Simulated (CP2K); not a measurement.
**Inner-shell spectrum of tert-butanol**

Wanted: line positions and strengths at the C K edge of tert-butanol.

Calculated with CP2K 2026.2; linear-response TDDFT with core-valence separation, all-electron GAPW.

Most raw output is cut from this account.

### 1. The structure

Bond lengths: C1–C2 1.528 Å, C2–C3 1.528 Å, C2–C4 1.527 Å, C2–O5 1.428 Å, C1–H6 1.095 Å, C1–H7 1.096 Å, C1–H8 1.096 Å, C3–H9 1.096 Å, C3–H10 1.095 Å, C3–H11 1.096 Å, C4–H12 1.095 Å, C4–H13 1.096 Å, C4–H14 1.096 Å, O5–H15 0.973 Å. Angles: C1–C2–C3 110.9°, C1–C2–C4 110.6°, C1–C2–O5 108.6°, C3–C2–C4 110.6°, C3–C2–O5 108.6°, C4–C2–O5 107.5°, C2–C1–H6 111.6°, C2–C1–H7 110.8°, C2–C1–H8 110.9°, H6–C1–H7 108.5°, H6–C1–H8 108.4°, H7–C1–H8 106.4°, C2–C3–H9 110.8°, C2–C3–H10 111.6°.

### 2. Geometry

The start structure is a rough guess, built from the bonding pattern.

run.inp reads:

```
&GLOBAL
  PROJECT mol
  RUN_TYPE GEO_OPT
  PRINT_LEVEL LOW
  PREFERRED_DIAG_LIBRARY SCALAPACK
&END GLOBAL
&MOTION
  &GEO_OPT
    OPTIMIZER BFGS
    MAX_ITER 60
    MAX_FORCE 6.0E-4
    MAX_DR 6.0E-3
    RMS_DR 3.0E-3
  &END GEO_OPT
&END MOTION
&FORCE_EVAL
  &DFT
    BASIS_SET_FILE_NAME BASIS_MOLOPT_UZH
    POTENTIAL_FILE_NAME POTENTIAL_UZH
    CHARGE 0
    &MGRID
      CUTOFF 320
      REL_CUTOFF 40
    &END MGRID
    &SCF
      EPS_SCF 1.0E-6
      MAX_SCF 60
    &END SCF
    &XC
      &XC_FUNCTIONAL PBE
      &END XC_FUNCTIONAL
    &END XC
  &END DFT
  &SUBSYS
    &CELL
      ABC 12 12 12
      PERIODIC XYZ
    &END CELL
    &TOPOLOGY
      &CENTER_COORDINATES
      &END CENTER_COORDINATES
    &END TOPOLOGY
    &COORD
      C    -0.178100   -1.372800   -0.409600
      C    -0.092500    0.014100    0.225900
      C    -0.600700    1.086900   -0.736300
      C     1.339300    0.317900    0.661600
      O    -0.910600    0.029000    1.396400
      H     0.447700   -1.445600   -1.305100
      H     0.137600   -2.146500    0.299500
      H    -1.210600   -1.612100   -0.688700
      H    -0.587500    2.074300   -0.261000
      H     0.005000    1.131300   -1.647300
      H    -1.641300    0.895100   -1.021700
      H     2.028300    0.323300   -0.189400
      H     1.691400   -0.422900    1.388600
      H     1.396800    1.292000    1.160900
      H    -1.824700   -0.163900    1.126000
    &END COORD
    &KIND C
      BASIS_SET TZV2P-MOLOPT-PBE-GTH-q4
      POTENTIAL GTH-PBE-q4
    &END KIND
    &KIND O
      BASIS_SET TZV2P-MOLOPT-PBE-GTH-q6
      POTENTIAL GTH-PBE-q6
    &END KIND
    &KIND H
      BASIS_SET TZV2P-MOLOPT-PBE-GTH-q1
      POTENTIAL GTH-PBE-q1
    &END KIND
  &END SUBSYS
&END FORCE_EVAL
```

Started as:

```
$ OMP_NUM_THREADS=2 cp2k.psmp -i run.inp -o run.out
```

It took 3.6 min on 2 threads of Intel Xeon Platinum 8375C at 2.90GHz (Ice Lake), shared host; peak memory 1 GiB.

The optimisation converged. Bond lengths (Å): C1–C2 1.533, C2–C3 1.532, C2–C4 1.528, C2–O5 1.458, C–H 1.098 to 1.100, O–H 0.974.

### 3. C K edge, PBEh(45%), aug-cc-pVDZ

One atom of each bonding pattern is excited: C1 (bonded to C and 3 H), counted 2 times and C2 (bonded to 3 C and O). In this conformer some atoms with the same bonds differ in their surroundings; their lines aren't computed.

run.inp reads:

```
&GLOBAL
  PROJECT mol
  RUN_TYPE ENERGY
  PRINT_LEVEL LOW
  PREFERRED_DIAG_LIBRARY SCALAPACK
&END GLOBAL
&FORCE_EVAL
  &DFT
    BASIS_SET_FILE_NAME EMSL_BASIS_SETS
    POTENTIAL_FILE_NAME POTENTIAL
    AUTO_BASIS RI_XAS MEDIUM
    CHARGE 0
    &MGRID
      CUTOFF 300
      REL_CUTOFF 50
      NGRIDS 5
    &END MGRID
    &QS
      METHOD GAPW
    &END QS
    &POISSON
      PERIODIC NONE
      PSOLVER WAVELET
    &END POISSON
    &SCF
      SCF_GUESS ATOMIC
      EPS_SCF 1.0E-07
      MAX_SCF 60
    &END SCF
    &XC
      &XC_FUNCTIONAL
        &HYB_GGA_XC_PBEH
          _BETA 0.45
        &END HYB_GGA_XC_PBEH
      &END XC_FUNCTIONAL
      &HF
        FRACTION 0.45
        &MEMORY
          MAX_MEMORY 6000
        &END MEMORY
      &END HF
    &END XC
    &XAS_TDP
      &DONOR_STATES
        DEFINE_EXCITED BY_INDEX
        ATOM_LIST 1 2
        STATE_TYPES 1s 1s
        N_SEARCH 5
        LOCALIZE
      &END DONOR_STATES
      TAMM_DANCOFF T
      N_EXCITED 30
      GRID C 150 200
      &KERNEL
        RI_REGION 3
        &XC_FUNCTIONAL
          &HYB_GGA_XC_PBEH
            _BETA 0.45
          &END HYB_GGA_XC_PBEH
        &END XC_FUNCTIONAL
        &EXACT_EXCHANGE
          FRACTION 0.45
        &END EXACT_EXCHANGE
      &END KERNEL
    &END XAS_TDP
    &LOCALIZE
    &END LOCALIZE
  &END DFT
  &SUBSYS
    &CELL
      ABC 13 13 13
      PERIODIC NONE
    &END CELL
    &TOPOLOGY
      &CENTER_COORDINATES
      &END CENTER_COORDINATES
    &END TOPOLOGY
    &COORD
      C    -0.169015   -1.380706   -0.431951
      C    -0.098728    0.008136    0.214276
      C    -0.600225    1.093712   -0.743376
      C     1.320800    0.317448    0.686628
      O    -0.903908    0.020566    1.429343
      H     0.466620   -1.433810   -1.327460
      H     0.167140   -2.147269    0.278631
      H    -1.197970   -1.621312   -0.738562
      H    -0.563500    2.074560   -0.251303
      H     0.017081    1.136176   -1.652028
      H    -1.638121    0.898533   -1.052015
      H     2.016290    0.329105   -0.163247
      H     1.658391   -0.438661    1.407130
      H     1.350224    1.299861    1.175811
      H    -1.825080   -0.156339    1.168123
    &END COORD
    &KIND C
      BASIS_SET aug-cc-pVDZ
      POTENTIAL ALL
    &END KIND
    &KIND O
      BASIS_SET aug-cc-pVDZ
      POTENTIAL ALL
    &END KIND
    &KIND H
      BASIS_SET aug-cc-pVDZ
      POTENTIAL ALL
    &END KIND
  &END SUBSYS
&END FORCE_EVAL
```

Run time: 2.1 min. Hardware: 2 threads; peak memory 2.2 GiB.

205 basis functions. The leading line of an atom is its first one with 35 % of the strongest within 2.5 eV of its lowest line over the strength cut. The first lines with a strength over 0.0015, states within 0.01 eV together:

```csv
atom,energy (eV),states,"strength, one atom"
"C1 (bonded to C and 3 H), 2 alike",283.44,1,0.0075
,284.20,1,0.0190
,284.42,1,0.0171
,284.74,1,0.0023
,285.05,1,0.0024
,285.22,1,0.0045
,285.35,1,0.0055
C2 (bonded to 3 C and O),285.62,1,0.0141
,286.17,1,0.0296
,286.71,1,0.0035
,286.79,1,0.0032
,287.13,1,0.0076
,287.21,1,0.0069
,287.63,1,0.0066
```

On this uncorrected scale the thresholds (GW2X ionisation energy less its shift, from the run below) lie at C1 285.6 and C2 287.5 eV; lines above them are discretised continuum.

Broadened with Gaussians of full width 0.5 eV, alike atoms added (oscillator strength per eV; rows of zeros left out):

```csv
E (eV),sum,C1,C2
283.00,0.003,0.003,0.000
283.25,0.019,0.019,0.000
283.50,0.028,0.028,0.000
283.75,0.018,0.018,0.000
284.00,0.057,0.057,0.000
284.25,0.117,0.117,0.000
284.50,0.090,0.090,0.000
284.75,0.035,0.035,0.000
285.00,0.030,0.030,0.000
285.25,0.049,0.043,0.006
285.50,0.056,0.033,0.023
285.75,0.050,0.019,0.031
286.00,0.059,0.013,0.046
286.25,0.079,0.027,0.052
286.50,0.084,0.061,0.023
286.75,0.105,0.087,0.018
287.00,0.102,0.076,0.026
287.25,0.071,0.043,0.029
287.50,0.052,0.030,0.022
287.75,0.062,0.037,0.024
288.00,0.050,0.031,0.020
288.25,0.048,0.019,0.030
288.50,0.091,0.021,0.071
288.75,0.095,0.033,0.062
289.00,0.049,0.027,0.022
289.25,0.019,0.008,0.011
```

### 4. GW2X correction, C K edge

Changed: GW2X switched on. The orbitals of the earlier run with this functional and basis are copied in, so most of the SCF is skipped.

run.inp, as its differences from that of step 3:

```diff
@@ -25,3 +25,3 @@
     &SCF
-      SCF_GUESS ATOMIC
+      SCF_GUESS RESTART
       EPS_SCF 1.0E-07
@@ -64,2 +64,4 @@
       &END KERNEL
+      &GW2X
+      &END GW2X
     &END XAS_TDP
```

Wall time 53 s (2 threads); peak memory 2.3 GiB.

The closing ENERGY line (-232.177 Ha) differs from the SCF total energy (-233.459 Ha); it is printed after the GW2X step and isn't used here.

Against PBEh(45%) in aug-cc-pVDZ, the leading lines move by +6.27 eV (C1, to 289.71) and +5.77 eV (C2, to 291.39).

```csv
atom,GW2X shift (eV),core ionisation energy (eV),leading line (eV),term value (eV)
C1,6.27,291.84,289.71,2.13
C2,5.77,293.25,291.39,1.86
```

### 5. Another functional, C K edge

Changed: functional from PBEh(45%) to PBEh(60%).

run.inp, as its differences from that of step 3:

```diff
@@ -32,3 +32,3 @@
         &HYB_GGA_XC_PBEH
-          _BETA 0.45
+          _BETA 0.60
         &END HYB_GGA_XC_PBEH
@@ -36,3 +36,3 @@
       &HF
-        FRACTION 0.45
+        FRACTION 0.6
         &MEMORY
@@ -57,3 +57,3 @@
           &HYB_GGA_XC_PBEH
-            _BETA 0.45
+            _BETA 0.60
           &END HYB_GGA_XC_PBEH
@@ -61,3 +61,3 @@
         &EXACT_EXCHANGE
-          FRACTION 0.45
+          FRACTION 0.6
         &END EXACT_EXCHANGE
```

It took 1.9 min on 2 threads; peak memory 2.2 GiB; 3.4 min of CPU time.

Against PBEh(45%) in aug-cc-pVDZ, the leading lines move by +4.76 eV (C1, to 288.20) and +4.40 eV (C2, to 290.02); the strength of C1's goes from 0.0075 to 0.0134. The next line of C1 over the strength cut lies 0.62 eV higher, against 0.76.

### 6. GW2X on another functional, C K edge

Changed: functional from PBEh(45%) to PBEh(60%) and GW2X switched on. The orbitals of the earlier run with this functional and basis are copied in, so most of the SCF is skipped.

run.inp, as its differences from that of step 3:

```diff
@@ -25,3 +25,3 @@
     &SCF
-      SCF_GUESS ATOMIC
+      SCF_GUESS RESTART
       EPS_SCF 1.0E-07
@@ -32,3 +32,3 @@
         &HYB_GGA_XC_PBEH
-          _BETA 0.45
+          _BETA 0.60
         &END HYB_GGA_XC_PBEH
@@ -36,3 +36,3 @@
       &HF
-        FRACTION 0.45
+        FRACTION 0.6
         &MEMORY
@@ -57,3 +57,3 @@
           &HYB_GGA_XC_PBEH
-            _BETA 0.45
+            _BETA 0.60
           &END HYB_GGA_XC_PBEH
@@ -61,5 +61,7 @@
         &EXACT_EXCHANGE
-          FRACTION 0.45
+          FRACTION 0.6
         &END EXACT_EXCHANGE
       &END KERNEL
+      &GW2X
+      &END GW2X
     &END XAS_TDP
```

Run time: 40 s. Hardware: 2 threads; peak memory 2.3 GiB; 70 s of CPU time.

The closing ENERGY line (-232.183 Ha) differs from the SCF total energy (-233.486 Ha); it is printed after the GW2X step and isn't used here.

Against PBEh(45%) in aug-cc-pVDZ, the leading lines move by +5.62 eV (C1, to 289.06) and +4.78 eV (C2, to 290.40). The next line of C1 over the strength cut lies 0.63 eV higher, against 0.76.

```csv
atom,GW2X shift (eV),core ionisation energy (eV),leading line (eV),term value (eV)
C1,0.87,291.96,289.06,2.90
C2,0.38,293.41,290.40,3.01
```

### 7. Another basis, C K edge

Changed: basis from aug-cc-pVDZ to 6-31G*.

run.inp, as its differences from that of step 3:

```diff
@@ -95,3 +95,3 @@
     &KIND C
-      BASIS_SET aug-cc-pVDZ
+      BASIS_SET 6-31G*
       POTENTIAL ALL
@@ -99,3 +99,3 @@
     &KIND O
-      BASIS_SET aug-cc-pVDZ
+      BASIS_SET 6-31G*
       POTENTIAL ALL
@@ -103,3 +103,3 @@
     &KIND H
-      BASIS_SET aug-cc-pVDZ
+      BASIS_SET 6-31G*
       POTENTIAL ALL
```

Run time: 47 s. Hardware: 2 threads; peak memory 1.2 GiB.

Against PBEh(45%) in aug-cc-pVDZ, the leading lines move by +1.25 eV (C1, to 284.69) and +0.61 eV (C2, to 286.23); the strength of C1's goes from 0.0075 to 0.0179. The next line of C1 over the strength cut lies 0.55 eV higher, against 0.76.

```csv
atom,energy (eV),states,"strength, one atom"
"C1 (bonded to C and 3 H), 2 alike",284.69,1,0.0179
,285.24,1,0.0392
,285.49,1,0.0384
,286.95,1,0.0059
C2 (bonded to 3 C and O),286.23,1,0.0498
,287.55,1,0.0061
,288.48,1,0.0300
,288.57,1,0.0404
```

### 8. Scalar relativity, C K edge

Changed: relativity from none to ZORA.

run.inp, as its differences from that of step 3:

```diff
@@ -29,2 +29,7 @@
     &END SCF
+    &RELATIVISTIC
+      METHOD ZORA
+      ZORA_TYPE MP
+      TRANSFORMATION ATOM
+    &END RELATIVISTIC
     &XC
```

The job ended after 2.1 min (2 threads; peak memory 2.2 GiB).

Against PBEh(45%) in aug-cc-pVDZ, the leading lines move by +0.30 eV (C1, to 283.74) and +0.31 eV (C2, to 285.93).

### 9. Another input, C K edge

In this try the input is made faulty on purpose, to show what that does.

run.inp, as its differences from that of step 3:

```diff
@@ -25,3 +25,3 @@
     &SCF
-      SCF_GUESS ATOMIC
+      SCF_GUESS RESTART
       EPS_SCF 1.0E-07
@@ -51,3 +51,3 @@
       TAMM_DANCOFF T
-      N_EXCITED 30
+      N_EXCITED 2
       GRID C 150 200
```

Run time: 49 s. Hardware: 2 threads; peak memory 2.2 GiB; 86 s of CPU time.

The input has a fault: far too few excited states. Against PBEh(45%) in aug-cc-pVDZ, the leading lines stay where they were.

```csv
atom,energy (eV),states,"strength, one atom"
"C1 (bonded to C and 3 H), 2 alike",283.44,1,0.0075
,284.20,1,0.0190
C2 (bonded to 3 C and O),285.62,1,0.0141
,286.17,1,0.0296
```

### 10. The C K edge level by level

```csv
level,exact exchange (%),C1 (eV),C2 (eV)
PBEh(45%),45,283.44,285.62
PBEh(60%),60,288.20,290.02
PBEh(45%) + GW2X,45,289.71,291.39
PBEh(60%) + GW2X,60,289.06,290.40
```

Leading lines.

### 11. Results

- C 1s ionisation energy, PBEh(45%) + GW2X: C1 291.84 and C2 293.25 eV
- C K edge, leading lines, PBEh(45%) + GW2X: C1 289.71 eV and C2 291.39 eV

What this shows: ZORA raises the C K line by 0.30 eV in this basis. With GW2X the ionisation energy of C1 follows the functional less (291.84 and 291.96 eV) than the term value does (2.13 and 2.90 eV). At the C K edge the leading line of C1 moves from 283.4 eV (PBEh(45%)) to 288.2 eV (PBEh(60%)); with GW2X it lies at 289.7 eV (PBEh(45%)) and 289.1 eV (PBEh(60%)). At PBEh(45%) + GW2X the leading lines run from C1 (bonded to C and 3 H) to C2 (bonded to 3 C and O) over 1.68 eV. Lines are vertical, at one geometry, with no vibrational structure. GW2X ionisation energies and lines can be off by 1 to 2 eV either way, and a good line position may hide errors that cancel. Atoms with the same bonds but other surroundings in this conformer are left out. These values hold no scalar relativity, about 0.1 eV for C 1s. Rydberg lines, and the discretised continuum above threshold, depend on the basis and the box.

[Logs are printed without paths, hosts, clocks, repeated set-up lines and the standing remarks that a program may print on its own settings, such as how far it seeks lower states.]

[Hosts, paths, dates, database ids (printed as entryN), source tags and the programs' standing remarks are cut or masked in the printed files.]
